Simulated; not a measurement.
# 3-layer 2H-TaSeTe (2H stacking) in a perpendicular field, part 3 of 3

Wanted: the out-of-plane response of the 3-layer 2H-TaSeTe (2H stacking). A positive field points along +c.

Plane-wave DFT, r2SCAN-D4, built-in PAW.

So far. Step 6 (Single point, field 0.15 V/Å): The dipole is 0.160 e·Å, 0.179 e·Å from its value without field.

**7. Single point, field 0.25 V/Å**

File input.yaml:

```yaml
crystal:
  lattice:
    - [3.5776964911, 0.0, 0.0]
    - [-1.7888482455, 3.0983760483, 0.0]
    - [0.0, 0.0, 35.2042264006]
  atoms:
    - { symbol: Te, position: [0.3333333333, 0.6666666667, 0.2556511226] }
    - { symbol: Ta, position: [0.0, 0.0, 0.3094694708], spin: 0.38 }
    - { symbol: Se, position: [0.3333333333, 0.6666666667, 0.3542327384], spin: 0.02 }
    - { symbol: Te, position: [0.0, 0.0, 0.4506227496] }
    - { symbol: Ta, position: [0.3333333333, 0.6666666667, 0.5044131313], spin: 0.38 }
    - { symbol: Se, position: [0.0, 0.0, 0.5492490275], spin: 0.02 }
    - { symbol: Te, position: [0.3333333333, 0.6666666667, 0.6456264355] }
    - { symbol: Ta, position: [0.0, 0.0, 0.6994683474], spin: 0.4 }
    - { symbol: Se, position: [0.3333333333, 0.6666666667, 0.7443488774], spin: 0.03 }
magnetization:
  spin_polarized: true
kpoints:
  mp_grid: { grid: [12, 12, 1] }
  band_path:
    path: [[0, 0, 0], [0.5, 0, 0], [0.33333333, 0.33333333, 0], [0, 0, 0]]
    npoints: 16
hamiltonian:
  xc: r2scan
  dispersion: d4
scf:
  occupations: { method: fermi_dirac, width: 0.05 }
  convergence: { dr2_threshold: 1.0e-10 }
efield:
  axis: 3
  dipole_correction: true
  ramp_position: 0.97
  ramp_width: 0.06
  amplitude: 0.25
output:
  write_potential: true
  write_density: true
  volumetric_format: npy
```

Started as:

```console
$ dft run input.yaml --threads 4 --pin off --max-ram 12288MiB --backend cpu --events-out ev --progress --plain --runs-dir out
```

Numbers of over 12 decimals in the logs are rounded to 6 here.

Log:

```text
[...]
Crystal: 9 atoms, lattice volume = 390.241 Å³
Basis set: ecut = 500 eV, 10029 PW (Γ), exchange–correlation on 108×108×1080 points (64 copies of the dense FFT grid, shifted against one another)
Bands: 82, of which v1, the nominal top of the filled ones, is band 68 counted from 1 (67 counted from 0)
Symmetry: 6 space group operations
[...]
k-point 1 ↑: bands = [... 64 lower, 3.2659, 3.2727, 4.3436, 4.5600, 4.7012, 6.9603, 6.9917, 7.0206, ... 10 higher]
  k-point 2 ↑: bands = [... 64 lower, 3.0538, 3.1465, 4.1067, 4.1716, 4.2026, 6.4501, 6.5809, 6.7156, ... 10 higher]
  k-point 18 ↓: bands = [... 64 lower, 2.3904, 2.4415, 4.9747, 5.0388, 5.1055, 6.4408, 6.4730, 6.5182, ... 10 higher]
[key lines of the parts left out:]
SCF converged after 23 iterations
Magnetization: 2.2981 μB (68.6490 up, 66.3510 down)
Free energy (F): -67258.782588 eV
Fermi energy:    4.187574 eV
Dipole field:    D = 0.129814 V/Å  (p = 0.279957 e·Å, saw-weighted, corrected)
```

Elapsed: 3.4 min, on 4 threads of Arm Neoverse V2, shared host; peak memory 3 GiB.

The dipole is 0.280 e·Å, 0.299 e·Å from its value without field.

**8. Atoms held, field -0.25 V/Å**

input.yaml: that of step 7 with these lines changed.

```diff
@@ -33,4 +33,6 @@
   ramp_width: 0.06
-  amplitude: 0.25
+  amplitude: -0.25
 output:
+  dos: { projected: true, e_range: [-6, 5] }
+  bader: true
   write_potential: true
@@ -38 +40,2 @@
   volumetric_format: npy
+  elf: true
```

Log:

```text
[...]
Crystal: 9 atoms, lattice volume = 390.241 Å³
Basis set: ecut = 500 eV, 10029 PW (Γ), exchange–correlation on 108×108×1080 points (64 copies of the dense FFT grid, shifted against one another)
Bands: 82, of which v1, the nominal top of the filled ones, is band 68 counted from 1 (67 counted from 0)
Symmetry: 6 space group operations
[...]
1     Ta      1.4753     0.0038     0.5927
     2     Se     -0.8801     0.0028     0.1083
     3     Te     -0.5939     0.0009     0.0539
     4     Ta      1.4720     0.0037     0.5975
     5     Se     -0.8788     0.0028     0.1083
     6     Te     -0.5952     0.0009     0.0562
     7     Ta      1.4773     0.0039     0.6287
     8     Se     -0.8759     0.0029     0.1229
  estimated error of the sums over rays = 8.6e-4 e
[key lines of the parts left out:]
SCF converged after 25 iterations
Magnetization: 2.3210 μB (68.6605 up, 66.3395 down)
Free energy (F): -67258.792045 eV
Fermi energy:    4.205872 eV
Dipole field:    D = -0.147308 V/Å  (p = -0.317686 e·Å, saw-weighted, corrected)
```

The job ended after 4 min (4 threads; peak memory 3 GiB; 16 min of CPU time).

The dipole is -0.318 e·Å, -0.299 e·Å from its value without field.

**9. Response, atoms held**

This step: plane-wave DFT, r2SCAN-D4, built-in PAW; response to a field along the normal, atoms held.

The dipoles give the slope, and the difference of two potentials shows where the field is screened.

This step gave:

- equivalent conductor thickness p/(ε₀AE): 19.51 Å
- distance between the outer atoms: 17.20 Å

The dipole of the cell by applied field:

| applied field (V/Å) | dipole of the cell (e·Å) |
| --- | --- |
| -0.250 | -0.318 |
| -0.030 | -0.0548 |
| 0.000 | -0.0189 |
| 0.030 | 0.0169 |
| 0.150 | 0.160 |
| 0.250 | 0.280 |

Total moment against applied field:

| applied field (V/Å) | total moment (μB) |
| --- | --- |
| -0.250 | 2.32 |
| -0.030 | 2.31 |
| 0.000 | 2.31 |
| 0.030 | 2.31 |
| 0.150 | 2.30 |
| 0.250 | 2.30 |

Local field over the applied field, running mean. From the potentials at -0.03 and 0.03 V/Å; running mean over 2.5 Å. Local field over applied field against z:

| z (Å) | local field over applied field |
| --- | --- |
| 5 | 0.993 |
| 6 | 0.944 |
| 7 | 0.731 |
| 8 | 0.393 |
| 9 | 0.112 |
| 10 | 0.0390 |
| 11 | 0.0207 |
| 12 | -1.7e-4 |
| 13 | 0.00127 |
| 14 | 0.00568 |
| 15 | 0.00697 |
| 16 | 0.00254 |
| 17 | 0.00144 |
| 18 | 9.0e-4 |
| 19 | 0.00149 |
| 20 | 0.00673 |
| 21 | 0.00515 |
| 22 | -0.00187 |
| 23 | -0.00753 |
| 24 | 0.0111 |
| 25 | 0.0249 |
| 26 | 0.110 |
| 27 | 0.398 |
| 28 | 0.744 |
| 29 | 0.952 |
| 30 | 0.995 |

Electrons, planar mean, per unit field. Table of induced electron density by z:

z (Å), induced electron density (e/Å³ per V/Å) and a bar from the least value:
```
        5    0.00003 ################
        6    0.00027 #################
        7    0.00174 ########################
        8    0.00293 ##############################
        9    0.00088 ####################
       10   -0.00072 ############
       11    0.00156 #######################
       12   -0.00008 ###############
       13   -0.00005 ################
       14   -0.00004 ################
       15    0.00005 ################
       16    0.00002 ################
       17   -0.00005 ################
       18    0.00006 ################
       19   -0.00004 ################
       20   -0.00006 ###############
       21    0.00004 ################
       22    0.00009 ################
       23    0.00006 ################
       24   -0.00023 ###############
       25    0.00113 #####################
       26   -0.00090 ###########
       27   -0.00324 
       28   -0.00165 ########
       29   -0.00022 ###############
       30   -0.00002 ################
```

By hand: between -0.03 and 0.03 V/Å the dipole changes by 0.07170 e·Å, a slope of 1.195 e·Å²/V. A perfect conductor of thickness t has p = ε₀AEt, so t = 180.95 × 1.195 / 11.085 = 19.51 Å (e/ε₀ = 180.95 V·Å, A in Å²).

The induced dipole is that of a conductor 19.51 Å thick.

**10. A changed input**

This step: plane-wave DFT, r2SCAN-D4, built-in PAW.

An input spoilt on purpose, to show how the run answers: it repeats the earlier run at 0.03 V/Å with efield.axis from 3 to 0, and scf.max_iter set to 75.

input.yaml: that of step 8 with these lines changed.

```diff
@@ -28,4 +28,5 @@
   convergence: { dr2_threshold: 1.0e-10 }
+  max_iter: 75
 efield:
-  axis: 3
+  axis: 0
   dipole_correction: true
@@ -33,6 +34,4 @@
   ramp_width: 0.06
-  amplitude: -0.25
+  amplitude: 0.03
 output:
-  dos: { projected: true, e_range: [-6, 5] }
-  bader: true
   write_potential: true
@@ -40,2 +39 @@
   volumetric_format: npy
-  elf: true
```

Log:

```text
Error: invalid value for `efield.axis`: must be in [1, 3]; got 0
```

Wall time 0.02 s (4 threads); peak memory 0.03 GiB.

The input was rejected at the start.

The program's message: “Error: invalid value for `efield.axis`: must be in [1, 3]; got 0”

The fault put into the input: an axis of 0, outside the range 1 to 3.

**11. Varying the input**

An input spoilt on purpose, to show how the run answers: it repeats the earlier run at 0.03 V/Å with crystal.atoms[8].position to [0.08385284, 0.0, 0.30946947], and scf.max_iter set to 60.

input.yaml: that of step 10 with these lines changed.

```diff
@@ -14,3 +14,3 @@
     - { symbol: Ta, position: [0.0, 0.0, 0.6994683474], spin: 0.4 }
-    - { symbol: Se, position: [0.3333333333, 0.6666666667, 0.7443488774], spin: 0.03 }
+    - { symbol: Se, position: [0.08385284, 0.0, 0.30946947], spin: 0.03 }
 magnetization:
@@ -28,5 +28,5 @@
   convergence: { dr2_threshold: 1.0e-10 }
-  max_iter: 75
+  max_iter: 60
 efield:
-  axis: 0
+  axis: 3
   dipole_correction: true
```

Log:

```text
Engine: dft, aarch64-unknown-linux-gnu
Pseudopotentials: kind: paw
Pseudopotential: Te, paw, valence charge 16, recommended cutoff 500 eV (meta_gga), Te.paw
Pseudopotential: Ta, paw, valence charge 13, recommended cutoff 500 eV (meta_gga), Ta.paw
Pseudopotential: Se, paw, valence charge 16, recommended cutoff 500 eV (meta_gga), Se.paw
Functional definition: r2SCAN
  parameter k0 = 0.174
  parameter k1 = 0.065
  parameter a1 = 4.9479
  exchange = r2scan_x(k0 = k0, k1 = k1, a1 = a1)
  correlation = r2scan_c
Crystal: 9 atoms, lattice volume = 390.241 Å³
Basis set: ecut = 500 eV, 10029 PW (Γ), exchange–correlation on 108×108×1080 points (64 copies of the dense FFT grid, shifted against one another)
Bands: 82, of which v1, the nominal top of the filled ones, is band 68 counted from 1 (67 counted from 0)
Symmetry: 1 space group operations
k-points: 74 of 144 (time reversal used)
Non-local potential: Te, projectors of the file, l = 0: 2, l = 1: 2, l = 2: 2, l = 3: 2
Non-local potential: Ta, projectors of the file, l = 0: 3, l = 1: 2, l = 2: 2, l = 3: 1
Non-local potential: Se, projectors of the file, l = 0: 2, l = 1: 2, l = 2: 3, l = 3: 1
PAW form: soft (Blöchl's): semilocal exchange-correlation on the pseudo side does not see the compensation charge
PAW frozen core: Te, regenerated for the run's functional (the file was generated under x = pbe(κ = 0.804, μ = 0.219515), c = pbe(β = 0.066725))
PAW frozen core: Ta, regenerated for the run's functional (the file was generated under x = pbe(κ = 0.804, μ = 0.219515), c = pbe(β = 0.066725))
PAW frozen core: Se, regenerated for the run's functional (the file was generated under x = pbe(κ = 0.804, μ = 0.219515), c = pbe(β = 0.066725))
PAW one-centre angular grid: Te, 590 points (default); XC on 160 Gauss nodes
PAW one-centre angular grid: Ta, 590 points (default); XC on 160 Gauss nodes
PAW one-centre angular grid: Se, 590 points (default); XC on 160 Gauss nodes
Starting moments: Σ|m| = 1.23 μB on 6 of 9 sites
Initial wavefunctions: pseudopotential atomic-orbital guess
Functional: x = r2scan, c = r2scan; τ floored in thin density (d = 2e-4 eV/Å³)
SCF iter   1: F=—  HF=-61516.475417 eV  |F-HF|=—  |Δ(HF+E_count)|=         —  Δρ=1.27e-1 (↑1.26e-1 ↓1.27e-1)  dr2=1.86e2  dr2_τ=1.34e0  dr2_m=2.77e-2  M=0.571 μB ∫|m|=0.700 μB  β_m=0.56  ethr=3.10e-3  p=-0.000 e·Å  D=-3.12e-7 V/Å  ΔV_dip=0.00 eV  dr2_dipole=2.14e1  V_vac-E_F(+/−)=6.15/5.18 eV  ⟨swp⟩=13.3  Hψ=85069  notcnv=0  defer=192
Mixer restart at iter 1: flushing history
[...]
SCF iter   9: F=—  HF=-61649.388211 eV  |F-HF|=—  |Δ(HF+E_count)|=   3.23e-1  Δρ=7.86e-3 (↑7.86e-3 ↓7.76e-3)  dr2=1.05e0  dr2_τ=8.12e-3  dr2_m=9.84e-4  M=1.704 μB ∫|m|=1.916 μB  β_m=1.00  ethr=4.78e-4  p=0.109 e·Å  D=5.05e-2 V/Å  ΔV_dip=-1.78 eV  dr2_dipole=5.74e-2  V_vac-E_F(+/−)=4.19/5.00 eV  ⟨swp⟩=2.9  Hψ=23036  notcnv=0  defer=642  κ⁻¹=3.2e-5(r=7)
[...]
SCF iter  17: F=—  HF=-61650.278755 eV  |F-HF|=—  |Δ(HF+E_count)|=   5.62e-4  Δρ=2.11e-4 (↑2.11e-4 ↓2.01e-4)  dr2=5.02e-4  dr2_τ=6.98e-6  dr2_m=1.56e-6  M=1.759 μB ∫|m|=1.990 μB  β_m=1.00  ethr=1.25e-6  p=0.114 e·Å  D=5.27e-2 V/Å  ΔV_dip=-1.86 eV  dr2_dipole=2.77e-6  V_vac-E_F(+/−)=4.24/5.13 eV  ⟨swp⟩=2.0  Hψ=16205  notcnv=0  defer=635  κ⁻¹=6.9e-5(r=8)
SCF iter  18: F=—  HF=-61650.279693 eV  |F-HF|=—  |Δ(HF+E_count)|=   9.38e-4  Δρ=7.95e-5 (↑7.95e-5 ↓7.68e-5)  dr2=6.22e-5  dr2_τ=1.17e-6  dr2_m=4.22e-6  M=1.762 μB ∫|m|=1.984 μB  β_m=1.00  ethr=3.72e-7  p=0.114 e·Å  D=5.30e-2 V/Å  ΔV_dip=-1.87 eV  dr2_dipole=2.27e-5  V_vac-E_F(+/−)=4.24/5.14 eV  ⟨swp⟩=2.5  Hψ=22476  notcnv=0  defer=636  κ⁻¹=1.8e-3(r=7)
SCF iter  19: F=—  HF=-61650.279867 eV  |F-HF|=—  |Δ(HF+E_count)|=   1.73e-4  Δρ=1.02e-4 (↑1.02e-4 ↓8.27e-5)  dr2=1.24e-5  dr2_τ=1.74e-6  dr2_m=2.68e-5  M=1.772 μB ∫|m|=1.989 μB  β_m=1.00  ethr=4.61e-8  p=0.115 e·Å  D=5.32e-2 V/Å  ΔV_dip=-1.87 eV  dr2_dipole=6.53e-7  V_vac-E_F(+/−)=4.24/5.14 eV  ⟨swp⟩=3.0  Hψ=27722  notcnv=0  defer=635  κ⁻¹=1.6e-3(r=7)
SCF iter  20: F=—  HF=-61650.280203 eV  |F-HF|=—  |Δ(HF+E_count)|=   3.36e-4  Δρ=1.87e-4 (↑1.87e-4 ↓1.85e-4)  dr2=3.71e-6  dr2_τ=6.39e-6  dr2_m=1.23e-4  M=1.795 μB ∫|m|=2.014 μB  β_m=1.00  ethr=9.19e-9  p=0.115 e·Å  D=5.32e-2 V/Å  ΔV_dip=-1.87 eV  dr2_dipole=1.59e-6  V_vac-E_F(+/−)=4.24/5.14 eV  ⟨swp⟩=3.7  Hψ=26456  notcnv=0  defer=635  κ⁻¹=4.0e-3(r=7)
SCF iter  21: F=—  HF=-61650.281436 eV  |F-HF|=—  |Δ(HF+E_count)|=   1.23e-3  Δρ=3.87e-4 (↑3.87e-4 ↓3.77e-4)  dr2=1.07e-4  dr2_τ=2.86e-5  dr2_m=5.13e-4  M=1.842 μB ∫|m|=2.077 μB  β_m=1.00  ethr=2.75e-9  p=0.115 e·Å  D=5.31e-2 V/Å  ΔV_dip=-1.87 eV  dr2_dipole=7.61e-5  V_vac-E_F(+/−)=4.24/5.14 eV  ⟨swp⟩=4.8  Hψ=36519  notcnv=0  defer=636  κ⁻¹=9.8e-3(r=6)
SCF iter  22: F=—  HF=-61650.285228 eV  |F-HF|=—  |Δ(HF+E_count)|=   3.79e-3  Δρ=8.86e-4 (↑8.86e-4 ↓7.36e-4)  dr2=9.73e-3  dr2_τ=2.26e-4  dr2_m=2.02e-3  M=1.938 μB ∫|m|=2.218 μB  β_m=1.00  ethr=2.75e-9  p=0.112 e·Å  D=5.21e-2 V/Å  ΔV_dip=-1.83 eV  dr2_dipole=7.09e-3  V_vac-E_F(+/−)=4.27/5.13 eV  ⟨swp⟩=5.9  Hψ=41233  notcnv=0  defer=638
Mixer restart at iter 22: flushing history
SCF iter  23: F=—  HF=-61650.293672 eV  |F-HF|=—  |Δ(HF+E_count)|=   8.44e-3  Δρ=1.03e-3 (↑1.03e-3 ↓8.86e-4)  dr2=8.91e-3  dr2_τ=1.50e-4  dr2_m=2.92e-3  M=2.025 μB ∫|m|=2.355 μB  β_m=1.00  ethr=2.75e-9  p=0.114 e·Å  D=5.27e-2 V/Å  ΔV_dip=-1.85 eV  dr2_dipole=5.49e-3  V_vac-E_F(+/−)=4.26/5.14 eV  ⟨swp⟩=5.7  Hψ=41386  notcnv=0  defer=640
SCF iter  24: F=—  HF=-61650.310460 eV  |F-HF|=—  |Δ(HF+E_count)|=   1.68e-2  Δρ=1.07e-3 (↑1.07e-3 ↓7.90e-4)  dr2=1.12e-2  dr2_τ=1.09e-4  dr2_m=2.42e-3  M=2.179 μB ∫|m|=2.608 μB  β_m=1.00  ethr=2.75e-9  p=0.116 e·Å  D=5.36e-2 V/Å  ΔV_dip=-1.89 eV  dr2_dipole=4.35e-3  V_vac-E_F(+/−)=4.25/5.17 eV  ⟨swp⟩=6.7  Hψ=49075  notcnv=0  defer=639
Mixer restart at iter 24: flushing history
```

The job ended after 10 min (4 threads; peak memory 4.4 GiB).

Residual by cycle:

cycle, log10 residual and a bar from the least value:
```
        1        2.3 ##############################
        3        2.1 #############################
        5        1.1 ##########################
        7       -0.1 #####################
        9        0.0 #####################
       11       -1.6 ###############
       14       -2.4 ############
       16       -2.8 ##########
       18       -4.2 #####
       20       -5.4 
       22       -2.0 #############
       24       -1.9 ##############
```

The run was cut off at its time limit.

After 24 cycles the residual stands at 0.011.

The fault put into the input: atoms that overlap.

**12. Outcome**

| Quantity | Value |
| --- | --- |
| gap without field | none |
| work function, upper face | 5.28 eV |
| step between the vacuum levels | 0.309 eV |
| equivalent conductor thickness, atoms held | 19.5 Å |

The induced dipole equals that of a perfect conductor 19.51 Å thick, while the outer atoms lie 17.20 Å apart. The two faces differ: the vacuum level above lies 0.31 eV higher than the one below. There is no gap over 0.03 eV, with or without the field. For an open d or f shell that can be the fault of a semilocal functional without a Hubbard term. The magnetic order is the one reached from the typed start; other orders were not compared. Spin-orbit coupling is left out, which matters for the bands of elements this heavy.

[Logs are printed without paths, hosts, clocks, repeated set-up lines and the standing remarks that a program may print on its own settings, such as how far it seeks lower states.]

[Hosts, paths, dates, database ids (printed as entryN), source tags and the programs' standing remarks are cut or masked in the printed files.]

[Maps of the electrostatic potential energy from the program leave out the sawtooth potential of an applied field or a dipole correction, so their vacuum need not be flat; planar profiles and work functions include it.]
